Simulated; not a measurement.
## Stretching the linear Fe chain

Wanted: energy, moment and open channels of the linear Fe chain from 12 % compression to 30 % stretch.

Program: an electronic-structure code. Level of theory: DFT PBEsol, plane waves, PAW; relaxation of a chain's period, in the first sound run; inputs show where later runs differ. Results are calculated unless marked as measured.

### 1. The structure

The cell holds 1 atom: 1 Fe. Its edges and angles: a = 7.500 Å, b = 7.500 Å, c = 2.455 Å, α = 90.0°, β = 90.0°, γ = 90.0°. Vacuum lies along a and b. The structure's axis is c.

Structure file:

```cif
data_structure
_symmetry_space_group_name_H-M 'P 1'
_symmetry_Int_Tables_number 1
_cell_length_a 7.5000
_cell_length_b 7.5000
_cell_length_c 2.4552
_cell_angle_alpha 90.000
_cell_angle_beta 90.000
_cell_angle_gamma 90.000
_cell_volume 138.10
loop_
_atom_site_label
_atom_site_type_symbol
_atom_site_fract_x
_atom_site_fract_y
_atom_site_fract_z
_atom_site_occupancy
Fe1 Fe 0.50000 0.50000 0.00000 1
```

### 2. The relaxed wire

Band widths follow the bond lengths, so the chain is relaxed first. The atoms and the third cell vector are free; the box across stays fixed as vacuum. Moments are seeded so that a magnetic state can form if it lies lower. A Fermi-Dirac smearing is set since the result may be a metal. The pressure printed is a third of the stress's trace over the whole box, vacuum included; only the stress along the axis is relaxed.

The input, input.yaml:

```yaml
crystal:
  lattice:
    - [7.5, 0.0, 0.0]
    - [0.0, 7.5, 0.0]
    - [0.0, 0.0, 2.4552]
  atoms:
    - { symbol: Fe, position: [0.5, 0.5, 0.0], spin: 3.0 }
magnetization:
  spin_polarized: true
kpoints:
  mp_grid: { grid: [1, 1, 33] }
scf:
  occupations: { method: fermi_dirac, width: 0.05 }
hamiltonian:
  xc: pbesol
relax:
  cell: { fix: [a, b, alpha, beta, gamma] }
  max_steps: 60
```

Command:

```sh
> dft run input.yaml --threads 4 --pin off --max-ram 8192MiB --backend cpu --events-out ev --progress --plain --runs-dir out
```

Numbers of over 12 decimals in the logs are rounded to 6 here.

The program printed:

```text
Engine: dft, aarch64-unknown-linux-gnu
Pseudopotentials: kind: paw
Pseudopotential: Fe, paw, valence charge 16, recommended cutoff 420 eV (normal), Fe.paw
Functional definition: PBEsol
  exchange = pbesol_x
  correlation = pbesol_c
Crystal: 1 atoms, lattice volume = 138.105 Å³
Basis set: ecut = 420 eV, 2681 PW (Γ), exchange–correlation on 108×108×36 points (8 copies of the dense FFT grid, shifted against one another)
Bands: 14, of which v1, the nominal top of the filled ones, is band 8 counted from 1 (7 counted from 0)
Symmetry: 16 space group operations
Space group: P4/mmm (ITA 123), of the structure as read, at distance tolerance 5.2e-5 Å
Magnetic group: BNS 123.339 (UNI 999), of the structure as read, at distance tolerance 5.2e-5 Å
k-points: 17 of 33
Non-local potential: Fe, projectors of the file, l = 0: 3, l = 1: 2, l = 2: 3, l = 3: 1
PAW form: soft (Blöchl's): semilocal exchange-correlation on the pseudo side does not see the compensation charge
PAW frozen core: Fe, regenerated for the run's functional, and the local potential with it (the file was generated under x = pbe(κ = 0.804, μ = 0.219515), c = pbe(β = 0.066725))
PAW one-centre angular grid: Fe, 590 points (default); XC on 64 Gauss nodes
Initial density: superposition of atomic densities (neutral atoms: chi_scale 0, normalization atom)
Starting moments: Σ|m| = 3 μB on 1 of 1 site
Initial wavefunctions: pseudopotential atomic-orbital guess
Functional: x = pbesol(κ = 0.804, μ = 0.123457), c = pbesol(β = 0.046)
SCF iter   1: F=—  HF=-4444.328468 eV  |F-HF|=—  |Δ(HF+E_count)|=         —  Δρ=2.69e-2 (↑2.69e-2 ↓1.82e-2)  dr2=1.14e0  dr2_m=4.61e-1  M=3.473 μB ∫|m|=3.478 μB  β_m=0.30  ethr=3.10e-3  ⟨swp⟩=5.4  Hψ=2723  notcnv=0
Mixer restart at iter 1: flushing history
preconditioner: auto → LDOS  [metal: Δε(μ)=0.013 eV  Ē_g=5.787 eV  σ=0.050 eV  W_gap=0.06  n_scr=20 (ndim 8)  ℏωp=8.9 eV  f_vac=0.670  D(μ)=4.91/eV (n_scr^D=28)]
spin=Collinear: LDOS preconditioning applied to the charge; magnetization (m = ρ↑ − ρ↓) channel mixes plain (no charge-response kernel on spin).
SCF iter   2: F=—  HF=-4444.627892 eV  |F-HF|=—  |Δ(HF+E_count)|=   2.99e-1  Δρ=1.55e-2 (↑1.55e-2 ↓1.44e-2)  dr2=3.79e-1  dr2_m=2.30e-1  M=3.491 μB ∫|m|=3.498 μB  β_m=0.55  ethr=3.10e-3  ⟨swp⟩=2.9  Hψ=1070  notcnv=0  defer=5
SCF iter   3: F=—  HF=-4444.998391 eV  |F-HF|=—  |Δ(HF+E_count)|=   3.70e-1  Δρ=3.10e-3 (↑3.10e-3 ↓2.55e-3)  dr2=1.29e-2  dr2_m=6.03e-3  M=3.422 μB ∫|m|=3.441 μB  β_m=0.57  ethr=2.37e-3  ⟨swp⟩=3.1  Hψ=892  notcnv=0  defer=5
SCF iter   4: F=—  HF=-4445.031806 eV  |F-HF|=—  |Δ(HF+E_count)|=         —  Δρ=2.09e-3 (↑1.04e-3 ↓2.09e-3)  dr2=2.47e-3  dr2_m=1.68e-3  M=3.410 μB ∫|m|=3.432 μB  β_m=0.57  ethr=8.07e-5  ⟨swp⟩=3.0  Hψ=1062  notcnv=0  defer=5
Mixer restart at iter 4: flushing history
SCF iter   5: F=—  HF=-4445.037308 eV  |F-HF|=—  |Δ(HF+E_count)|=   5.50e-3  Δρ=1.79e-3 (↑5.30e-4 ↓1.79e-3)  dr2=9.34e-4  dr2_m=1.20e-3  M=3.401 μB ∫|m|=3.424 μB  β_m=0.60  ethr=1.54e-5  ⟨swp⟩=2.3  Hψ=777  notcnv=0  defer=5
SCF iter   6: F=—  HF=-4445.041341 eV  |F-HF|=—  |Δ(HF+E_count)|=   4.03e-3  Δρ=6.43e-4 (↑3.32e-4 ↓6.43e-4)  dr2=2.86e-4  dr2_m=1.48e-4  M=3.397 μB ∫|m|=3.420 μB  β_m=0.78  ethr=5.84e-6  ⟨swp⟩=2.3  Hψ=915  notcnv=0  defer=5
SCF iter   7: F=—  HF=-4445.041546 eV  |F-HF|=—  |Δ(HF+E_count)|=   2.05e-4  Δρ=4.71e-4 (↑2.55e-4 ↓4.71e-4)  dr2=2.15e-4  dr2_m=7.37e-5  M=3.396 μB ∫|m|=3.418 μB  β_m=0.86  ethr=1.78e-6  ⟨swp⟩=2.0  Hψ=963  notcnv=0  defer=5
SCF iter   8: F=—  HF=-4445.041594 eV  |F-HF|=—  |Δ(HF+E_count)|=   4.85e-5  Δρ=1.49e-4 (↑7.59e-5 ↓1.49e-4)  dr2=7.21e-6  dr2_m=1.18e-5  M=3.396 μB ∫|m|=3.419 μB  β_m=0.86  ethr=1.34e-6  ⟨swp⟩=2.5  Hψ=815  notcnv=0  defer=5
SCF iter   9: F=—  HF=-4445.041614 eV  |F-HF|=—  |Δ(HF+E_count)|=   1.96e-5  Δρ=1.60e-4 (↑2.59e-5 ↓1.60e-4)  dr2=5.25e-6  dr2_m=9.30e-6  M=3.396 μB ∫|m|=3.419 μB  β_m=0.93  ethr=4.51e-8  ⟨swp⟩=2.5  Hψ=803  notcnv=0  defer=5
SCF iter  10: F=—  HF=-4445.041629 eV  |F-HF|=—  |Δ(HF+E_count)|=   1.52e-5  Δρ=9.24e-5 (↑9.62e-6 ↓9.24e-5)  dr2=1.85e-6  dr2_m=2.90e-6  M=3.396 μB ∫|m|=3.419 μB  β_m=0.97  ethr=3.28e-8  ⟨swp⟩=2.6  Hψ=823  notcnv=0  defer=5
SCF iter  11: F=—  HF=-4445.041634 eV  |F-HF|=—  |Δ(HF+E_count)|=   4.61e-6  Δρ=1.49e-5 (↑1.89e-6 ↓1.49e-5)  dr2=4.72e-8  dr2_m=7.62e-8  M=3.396 μB ∫|m|=3.419 μB  β_m=0.88  ethr=1.16e-8  ⟨swp⟩=2.0  Hψ=846  notcnv=0  defer=5
SCF iter  12: F=—  HF=-4445.041634 eV  |F-HF|=—  |Δ(HF+E_count)|=   1.21e-7  Δρ=2.16e-6 (↑2.16e-6 ↓1.91e-6)  dr2=1.33e-8  dr2_m=8.77e-10  M=3.396 μB ∫|m|=3.419 μB  β_m=0.78  ethr=2.95e-10  ⟨swp⟩=2.0  Hψ=723  notcnv=0  defer=5
SCF iter  13: F=-4445.041634 eV  HF=-4445.041634 eV  |F-HF|=1.27e-11  |Δ(HF+E_count)|=   6.87e-9  Δρ=4.98e-7 (↑3.16e-7 ↓4.98e-7)  dr2=5.75e-10  dr2_m=3.30e-11  M=3.396 μB ∫|m|=3.419 μB  ethr=8.34e-11  ⟨swp⟩=2.0  Hψ=1391  notcnv=0
SCF 1 converged in 13 iterations: F = -4445.041634 eV  dr2 = 5.75e-10
  greatest PAW one-centre occupation: 1.004 electrons in one spin orbital (limit 2), on the Fe atom at site 0 (counted from 0), in its partial waves of l = 1
relax step   1: F+E_penalty+E_count = -4445.04163372 eV  Δ(F+E_penalty+E_count) = +0.000e0 eV  max|allowed force component| = 0.000e0 eV/Å  Δτ_max = 0.0000 Å  P = -1.117 GPa  Ω = 138.105 Å³  fix = [a, b, alpha, beta, gamma]  reactions: a -0.172, b -0.172 GPa  (13 SCF iters, dr2 threshold 1.00e-7 eV, accepted)
Crystal: 1 atoms, lattice volume = 133.004 Å³
Basis set: ecut = 420 eV, 2583 PW (Γ), exchange–correlation on 108×108×36 points (8 copies of the dense FFT grid, shifted against one another)
Initial density: handed on by an earlier stage of this run
Starting moments: Σ|m| = 3 μB on 1 of 1 site; this step starts from the density that it was given
Initial wavefunctions: those handed on with the density
iter 1 solved again at ethr=4.82e-5 eV; its pass at ethr=3.10e-3 eV (dr2=7.72e-3 eV) is discarded
SCF iter   1: F=—  HF=-4445.123838 eV  |F-HF|=—  |Δ(HF+E_count)|=         —  Δρ=2.35e-3 (↑1.36e-3 ↓2.35e-3)  dr2=9.29e-3  dr2_m=1.11e-3  M=3.393 μB ∫|m|=3.412 μB  β_m=0.30  ethr=4.82e-5  ⟨swp⟩=2.0  Hψ=3260  notcnv=0
preconditioner: auto → LDOS  [metal: Δε(μ)=0.049 eV  Ē_g=5.939 eV  σ=0.050 eV  W_gap=0.24  n_scr=20 (ndim 8)  ℏωp=9.1 eV  f_vac=0.700  D(μ)=2.40/eV (n_scr^D=12)]
spin=Collinear: LDOS preconditioning applied to the charge; magnetization (m = ρ↑ − ρ↓) channel mixes plain (no charge-response kernel on spin).
[...]
SCF iter   5: F=—  HF=-4445.175235 eV  |F-HF|=—  |Δ(HF+E_count)|=   4.51e-5  Δρ=4.81e-5 (↑2.43e-5 ↓4.81e-5)  dr2=8.40e-7  dr2_m=1.17e-6  M=3.306 μB ∫|m|=3.323 μB  β_m=0.88  ethr=7.53e-7  ⟨swp⟩=2.3  Hψ=846  notcnv=0
SCF iter   6: F=—  HF=-4445.175237 eV  |F-HF|=—  |Δ(HF+E_count)|=   1.71e-6  Δρ=1.90e-5 (↑1.81e-5 ↓1.90e-5)  dr2=3.42e-7  dr2_m=2.68e-7  M=3.306 μB ∫|m|=3.323 μB  β_m=0.94  ethr=5.25e-9  ⟨swp⟩=2.5  Hψ=954  notcnv=0
SCF iter   7: F=—  HF=-4445.175238 eV  |F-HF|=—  |Δ(HF+E_count)|=   4.64e-7  Δρ=7.90e-6 (↑2.17e-6 ↓7.90e-6)  dr2=4.98e-8  dr2_m=1.67e-8  M=3.305 μB ∫|m|=3.322 μB  β_m=0.97  ethr=2.13e-9  ⟨swp⟩=2.7  Hψ=714  notcnv=0
SCF iter   8: F=-4445.175238 eV  HF=-4445.175238 eV  |F-HF|=1.90e-9  |Δ(HF+E_count)|=   9.34e-9  Δρ=1.18e-6 (↑1.18e-6 ↓4.29e-7)  dr2=2.68e-9  dr2_m=5.02e-10  M=3.305 μB ∫|m|=3.322 μB  ethr=3.11e-10  ⟨swp⟩=3.0  Hψ=1860  notcnv=0
SCF 3 converged in 8 iterations: F = -4445.175238 eV  dr2 = 2.68e-9
relax step   3: F+E_penalty+E_count = -4445.17523762 eV  Δ(F+E_penalty+E_count) = -5.293e-2 eV  max|allowed force component| = 0.000e0 eV/Å  Δτ_max = 0.0000 Å  P = -0.255 GPa  Ω = 126.271 Å³  energy of the carried Pulay correction = +6.076e-4 eV  fix = [a, b, alpha, beta, gamma]  reactions: a -0.173, b -0.173 GPa  (8 SCF iters, dr2 threshold 1.00e-7 eV, accepted)
[...]
relax step   4: F+E_penalty+E_count = -4445.17658353 eV  Δ(F+E_penalty+E_count) = -1.346e-3 eV  max|allowed force component| = 0.000e0 eV/Å  Δτ_max = 0.0000 Å  P = -0.035 GPa  Ω = 124.492 Å³  energy of the carried Pulay correction = +7.024e-4 eV  fix = [a, b, alpha, beta, gamma]  reactions: a -0.172, b -0.172 GPa  (7 SCF iters, dr2 threshold 1.00e-7 eV, accepted)
[...]
relax step   5: F+E_penalty+E_count = -4445.17696747 eV  Δ(F+E_penalty+E_count) = -3.839e-4 eV  max|allowed force component| = 0.000e0 eV/Å  Δτ_max = 0.0000 Å  P = -0.115 GPa  Ω = 125.056 Å³  energy of the carried Pulay correction = +6.722e-4 eV  fix = [a, b, alpha, beta, gamma]  reactions: a -0.172, b -0.172 GPa  (6 SCF iters, dr2 threshold 1.00e-7 eV, accepted)
Basis set: ecut = 420 eV, 2463 PW (Γ), exchange–correlation on 108×108×30 points (8 copies of the dense FFT grid, shifted against one another)
Initial wavefunctions: pseudopotential atomic-orbital guess (no wavefunctions were taken with the density)
iter 1 solved again at ethr=1.39e-7 eV; its pass at ethr=3.10e-3 eV (dr2=2.22e-5 eV) is discarded
SCF iter   1: F=—  HF=-4445.176359 eV  |F-HF|=—  |Δ(HF+E_count)|=         —  Δρ=5.06e-5 (↑3.92e-5 ↓5.06e-5)  dr2=5.06e-6  dr2_m=1.19e-7  M=3.284 μB ∫|m|=3.301 μB  β_m=0.65  ethr=1.39e-7  ⟨swp⟩=3.1  Hψ=3961  notcnv=0
preconditioner: auto → LDOS  [metal: Δε(μ)=0.064 eV  Ē_g=6.216 eV  σ=0.050 eV  W_gap=0.30  n_scr=8 (ndim 8)  ℏωp=9.4 eV  f_vac=0.705  D(μ)=1.88/eV (n_scr^D=8)]
spin=Collinear: LDOS preconditioning applied to the charge; magnetization (m = ρ↑ − ρ↓) channel mixes plain (no charge-response kernel on spin).
SCF iter   2: F=—  HF=-4445.176361 eV  |F-HF|=—  |Δ(HF+E_count)|=   2.58e-6  Δρ=4.38e-5 (↑4.38e-5 ↓2.32e-5)  dr2=4.11e-6  dr2_m=1.81e-7  M=3.283 μB ∫|m|=3.301 μB  β_m=0.58  ethr=3.16e-8  ⟨swp⟩=2.5  Hψ=804  notcnv=0
SCF iter   3: F=—  HF=-4445.176361 eV  |F-HF|=—  |Δ(HF+E_count)|=   7.50e-7  Δρ=1.02e-5 (↑1.02e-5 ↓9.83e-6)  dr2=2.04e-7  dr2_m=4.39e-8  M=3.283 μB ∫|m|=3.301 μB  β_m=0.60  ethr=2.57e-8  ⟨swp⟩=2.0  Hψ=594  notcnv=0
SCF iter   4: F=—  HF=-4445.176360 eV  |F-HF|=—  |Δ(HF+E_count)|=   5.53e-7  Δρ=7.80e-6 (↑7.80e-6 ↓3.58e-6)  dr2=1.22e-7  dr2_m=1.31e-8  M=3.283 μB ∫|m|=3.301 μB  β_m=0.69  ethr=1.27e-9  ⟨swp⟩=2.4  Hψ=896  notcnv=0
SCF iter   5: F=—  HF=-4445.176360 eV  |F-HF|=—  |Δ(HF+E_count)|=   1.88e-7  Δρ=2.02e-6 (↑2.02e-6 ↓1.71e-6)  dr2=2.11e-9  dr2_m=2.81e-9  M=3.283 μB ∫|m|=3.301 μB  β_m=0.84  ethr=7.65e-10  ⟨swp⟩=2.0  Hψ=689  notcnv=0
SCF iter   6: F=—  HF=-4445.176360 eV  |F-HF|=—  |Δ(HF+E_count)|=   9.02e-9  Δρ=7.51e-7 (↑7.51e-7 ↓4.77e-7)  dr2=7.60e-10  dr2_m=2.29e-10  M=3.283 μB ∫|m|=3.301 μB  β_m=0.72  ethr=1.32e-11  ⟨swp⟩=2.3  Hψ=738  notcnv=0
SCF iter   7: F=—  HF=-4445.176360 eV  |F-HF|=—  |Δ(HF+E_count)|=   3.60e-9  Δρ=1.52e-7 (↑1.52e-7 ↓9.81e-8)  dr2=3.21e-11  dr2_m=9.53e-12  M=3.283 μB ∫|m|=3.301 μB  β_m=0.86  ethr=4.75e-12  ⟨swp⟩=2.4  Hψ=607  notcnv=0
SCF iter   8: F=—  HF=-4445.176360 eV  |F-HF|=—  |Δ(HF+E_count)|=  2.99e-10  Δρ=2.14e-8 (↑1.21e-8 ↓2.14e-8)  dr2=2.74e-13  dr2_m=1.94e-13  M=3.283 μB ∫|m|=3.301 μB  β_m=0.93  ethr=1.00e-12  ⟨swp⟩=1.9  Hψ=525  notcnv=0
SCF iter   9: F=-4445.176360 eV  HF=-4445.176360 eV  |F-HF|=0.00e0  |Δ(HF+E_count)|=  2.27e-11  Δρ=7.58e-9 (↑6.34e-9 ↓7.58e-9)  dr2=1.29e-13  dr2_m=1.29e-14  M=3.283 μB ∫|m|=3.301 μB  ethr=1.00e-12  ⟨swp⟩=3.8  Hψ=1654  notcnv=0
SCF 6 converged in 9 iterations: F = -4445.176360 eV  dr2 = 1.29e-13
relax step   6: F+E_penalty+E_count = -4445.17636031 eV  Δ(F+E_penalty+E_count) = +6.072e-4 eV  max|allowed force component| = 0.000e0 eV/Å  Δτ_max = 0.0000 Å  P = -0.114 GPa  Ω = 125.056 Å³  fix = [a, b, alpha, beta, gamma]  reactions: a -0.171, b -0.171 GPa  stress off target by 9.07e-4 GPa on what of the cell is left free  SCF on the basis re-selected at this cell (its energy is not comparable with the rows above)  (9 SCF iters)
basis re-selected at this cell: Δ(F+E_penalty+E_count) = +6.072e-4 eV, ΔP = +0.001 GPa vs the last step (what re-selecting the basis moved, of the pressure what is left beyond the Pulay correction that the steps carried, after the strain that the cell walked since its last selection, with what the two solves' SCF thresholds leave and, on support functions, any second-order correction that the steps lacked; it is no measure of the basis error at this ecutwfc). The dense FFT grid was sized anew with the basis: this SCF ran on 54×54×15 points, the steps before it on 54×54×18, so part of this shift can come from that change (see relax.cell in the input reference). [rest of the remark cut]
SCF converged after 9 iterations
Magnetization: 3.2832 μB (9.6416 up, 6.3584 down)
Absolute magnetization: 3.3007 μB (∫|ρ↑−ρ↓|, with the PAW one-centre terms)
Spin contamination: 0.0195 ħ² per cell (⟨S²⟩ above its minimum at these occupations)
Per-site moments (μB) at R_I (Å): [(2.907360, 0.917081)]
Free energy (F): -4445.176360 eV
Harris-Foulkes:  -4445.176360 eV  (|F-HF|=0.00e0)
Internal energy: -4445.159751 eV  (E = F + TS)
E sigma→0 (E₀):  -4445.168055 eV
Entropy (-TS):   -0.016610 eV (-16.610 meV/atom)
Fermi energy:    -1.908611 eV
--- Per-component energies (eV) ---
  E_band       = -538.481648
  E_kinetic    = 346.792655
  E_local      = -5777.844524  (includes V_loc(G=0)·N_el)
  E_nonlocal   = 230.822867
  E_hartree    = 2558.295260
  E_xc         = -111.801032
  E_vxc        = -144.297268  (∫ρ·V_xc dr)
  E_paw        = -1342.542733  (= ΣΔE_a)
  E_vpaw       = -310.546767  (= ΣTr[D̂ρ^β])
  E_aug_tail   = 0.000839  (compensation charges beyond the density's cutoff)
  E_ewald      = -349.062283
  E_core_change = 0.179202  (= ΣΔE_core)
  E_smearing   = -0.016610  (= −TS)
  E_closure    = 0.000000  (closes the sum)
  Σ components = -4445.176360   (vs F -4445.176360, Δ=0.00e0)
--- Forces (eV/Å), atoms counted from 1 ---
  atom   1  Fe     0.00000000     0.00000000     0.00000000
  max |Σ_I F_I| component: 0.00e0 eV/Å
--- Stress (GPa, compression-positive) ---
       -0.170731       0.000000       0.000000
        0.000000      -0.170731       0.000000
        0.000000       0.000000       0.000907
  P = ⅓ Tr σ = -0.1135 GPa (-1.135 kbar)
--- Relaxed structure (5 steps of the walk, 5 accepted, 1 SCFs on fresh bases) ---
  F+E_penalty+E_count = -4445.17636031 eV   max|allowed force component| = 0.000e0 eV/Å   (the final SCF, on the basis selected at the relaxed cell)
  cell:  # Å, volume = 125.0565 Å³
    - [7.5, 0.0, 0.0]
    - [0.0, 7.5, 0.0]
    - [0.0, 0.0, 2.223226]
  atoms:
    - { symbol: Fe, position: [0.5, 0.5, 0.0] }
```

Run time: 8.4 s. Hardware: 4 threads of Arm Neoverse V2, shared host; peak memory 0.4 GiB; 29 s of CPU time.

Step by step:

```tsv
step	energy less that of the first step (eV)	largest force component (eV/Å)	pressure (GPa)	volume (Å³)
1	0.0000	0.0000	-1.12	138.10
2	-0.0807	0.0000	-0.78	133.00
3	-0.1336	0.0000	-0.25	126.27
4	-0.1349	0.0000	-0.04	124.49
5	-0.1353	0.0000	-0.11	125.06
6*	-0.1347	0.0000	-0.11	125.06
```

Relaxation steps marked * repeat the geometry before them on a plane-wave basis chosen anew for their cell, so energy and pressure can jump there.

```tsv
cell as run	before	after	change
c (Å)	2.455	2.223	-9.4 %
```

The relaxed structure:

```xyz
1
Lattice="7.5000 0.0000 0.0000 0.0000 7.5000 0.0000 0.0000 0.0000 2.2232" Properties=species:S:1:pos:R:3
Fe    3.7500    3.7500    0.0000
```

Numbers from this step:

```yaml
energy_at_zero_smearing: -4445.1681 eV
total_moment: 3.283 μB
absolute_moment: 3.301 μB
cell_length_along_the_wire: 2.223 Å
```

Site moment by atom:

```tsv
atom	site moment (μB)
Fe1	2.91
```

The cell's length comes to 2.223 Å with an absolute moment of 3.30 μB a cell.

### 3. The chain at a fixed length, period over the relaxed period 0.88, k-mesh 1×1×41

This step: DFT PBEsol, plane waves, PAW; channels and complex bands of a perfect chain.

The period is set to 0.88 times the relaxed one: shorter bonds widen the bands.

The cell differs from the one that the last finished run ended in (c 2.223 → 1.956 Å).

input.yaml, the sections that differ from step 2:

```yaml
crystal:
  lattice:
    - [7.5, 0.0, 0.0]
    - [0.0, 7.5, 0.0]
    - [0.0, 0.0, 1.9564388065]
  atoms:
    - { symbol: Fe, position: [0.5, 0.5, 0.0], spin: 2.91 }
kpoints:
  mp_grid: { grid: [1, 1, 41] }
output:
  transmission:
    e_range: [-2, 2]
    de: 0.035
    kmesh: [1, 1]
    reduced_basis: true
    leads: [[0, 0]]
  stress: true
# magnetization, scf, hamiltonian: as in step 2
# relax: removed
```

The program printed:

```text
[...]
Crystal: 1 atoms, lattice volume = 110.050 Å³
Basis set: ecut = 420 eV, 2119 PW (Γ)
Bands: 14, of which v1, the nominal top of the filled ones, is band 8 counted from 1 (7 counted from 0)
Symmetry: 16 space group operations
[...]
k-points: 21 of 41
[...]
Starting moments: Σ|m| = 2.91 μB on 1 of 1 site
[...]
SCF iter   1: F=—  HF=-4443.452828 eV  |F-HF|=—  |Δ(HF+E_count)|=         —  Δρ=3.21e-2 (↑1.90e-2 ↓3.21e-2)  dr2=9.56e-1  dr2_m=5.86e-1  M=2.370 μB ∫|m|=2.375 μB  β_m=0.30  ethr=3.10e-3  ⟨swp⟩=5.5  Hψ=3379  notcnv=0
[...]
SCF iter  10: F=-4444.916407 eV  HF=-4444.916407 eV  |F-HF|=2.91e-11  |Δ(HF+E_count)|=   6.38e-9  Δρ=3.26e-7 (↑3.26e-7 ↓2.85e-7)  dr2=1.08e-10  dr2_m=4.26e-11  M=2.005 μB ∫|m|=2.011 μB  ethr=1.16e-11  ⟨swp⟩=3.9  Hψ=2339  notcnv=0
SCF 1 converged in 10 iterations: F = -4444.916407 eV  dr2 = 1.08e-10
[...]
transmission: 6 of 36 steps passed
transmission: 9 of 36 steps passed
[...]
transmission: 36 of 36 steps passed
SCF converged after 10 iterations
Magnetization: 2.0052 μB (9.0026 up, 6.9974 down)
Absolute magnetization: 2.0111 μB (∫|ρ↑−ρ↓|, with the PAW one-centre terms)
[...]
Per-site moments (μB) at R_I (Å): [(1.661925, 0.807031)]
Free energy (F): -4444.916407 eV
[...]
Internal energy: -4444.898849 eV  (E = F + TS)
E sigma→0 (E₀):  -4444.907628 eV
Entropy (-TS):   -0.017558 eV (-17.558 meV/atom)
Fermi energy:    -2.165095 eV
[...]
--- Stress (GPa, compression-positive) ---
       -0.140357       0.000000       0.000000
        0.000000      -0.140357       0.000000
        0.000000       0.000000       2.553202
  P = ⅓ Tr σ = 0.7575 GPa (7.575 kbar)
--- Band table (eV; the first three rows and the last of 42) ---
  k-point 0 ↑: bands = [... 4 lower, -7.6430, -4.7010, -4.5475, -4.5474, -1.4258, -1.4258, -0.4932, -0.4932, ... 2 higher]
  k-point 1 ↑: bands = [... 4 lower, -7.6037, -4.6825, -4.5406, -4.5405, -1.5246, -1.5246, -0.3988, -0.3988, ... 2 higher]
  k-point 2 ↑: bands = [... 4 lower, -7.4858, -4.6272, -4.5200, -4.5198, -1.7548, -1.7548, -0.1807, -0.1807, ... 2 higher]
  k-point 20 ↓: bands = [... 4 lower, -4.9838, -4.9838, -1.0439, -1.0401, -0.0288, 4.0666, 8.9380, 9.7906, ... 2 higher]
--- Transmission ---
  basis      : 497 plane waves across, 3 finite elements along
  points     : 1, standing for a mesh of 1 x 1
  filling    : by the input's occupations and mesh, since the crystals that have channels conduct as metals do. If one of these is a semiconductor, that mesh has misplaced its level
  energies   : 115 from -2.000000 to 1.990000 eV about the Fermi level, 0.035000 eV apart; the leads are filled to 0.000000 eV, and channels, transmission and decay are at -0.005000 eV
  crystal 0  : Fe1, at the sites [0, 0], period 1.9564 Å: whole cells are its period
    offset         : up to 0.0000 Å between an atom of the period and one for which it stands
    filled         : 4.8 meV over the level at which it is neutral
    channels       : 4.000000e0 up, 6.000000e0 down
    conductance    : 6.8872e14 S/m² at 300 K; may be off by some 0.0 % by where its bands' edges are placed, 0.0 % from the distance to neutral
```

Elapsed: 22 s, on 4 threads; peak memory 0.46 GiB; 73 s of CPU time.

Numbers from this step:

* energy at zero smearing: -4444.9076 eV
* total moment: 2.005 μB
* absolute moment: 2.011 μB
* channels at the energy nearest the Fermi level, spin up: 4
* channels at the energy nearest the Fermi level, spin down: 6
* conductance of the lead as this run defines it: 5.000 G₀
* band gap: 0 eV

The open channels of the lead by energy, zero at the Fermi level:

```tsv
energy (eV)	spin up	spin down
-2.000	6	3
-1.790	6	3
-1.615	6	4
-1.405	6	4
-1.195	6	4
-0.985	4	4
-0.810	4	4
-0.600	4	4
-0.390	4	4
-0.215	4	6
-0.005	4	6
0.205	4	6
0.415	4	6
0.590	3	6
0.800	1	6
1.010	1	6
1.185	1	4
1.395	1	4
1.605	1	4
1.815	3	4
```

Site moment by atom:

```tsv
atom	site moment (μB)
Fe1	1.66
```

At the computed energy nearest the Fermi level there are 4 spin-up and 6 spin-down channels, and the thermal average gives 5.00 G₀.

(Part 1 of 2 ends here.)

[Logs are printed without paths, hosts, clocks, repeated set-up lines and the standing remarks that a program may print on its own settings, such as how far it seeks lower states.]

[Hosts, paths, dates, database ids (printed as entryN), source tags and the programs' standing remarks are cut or masked in the printed files.]
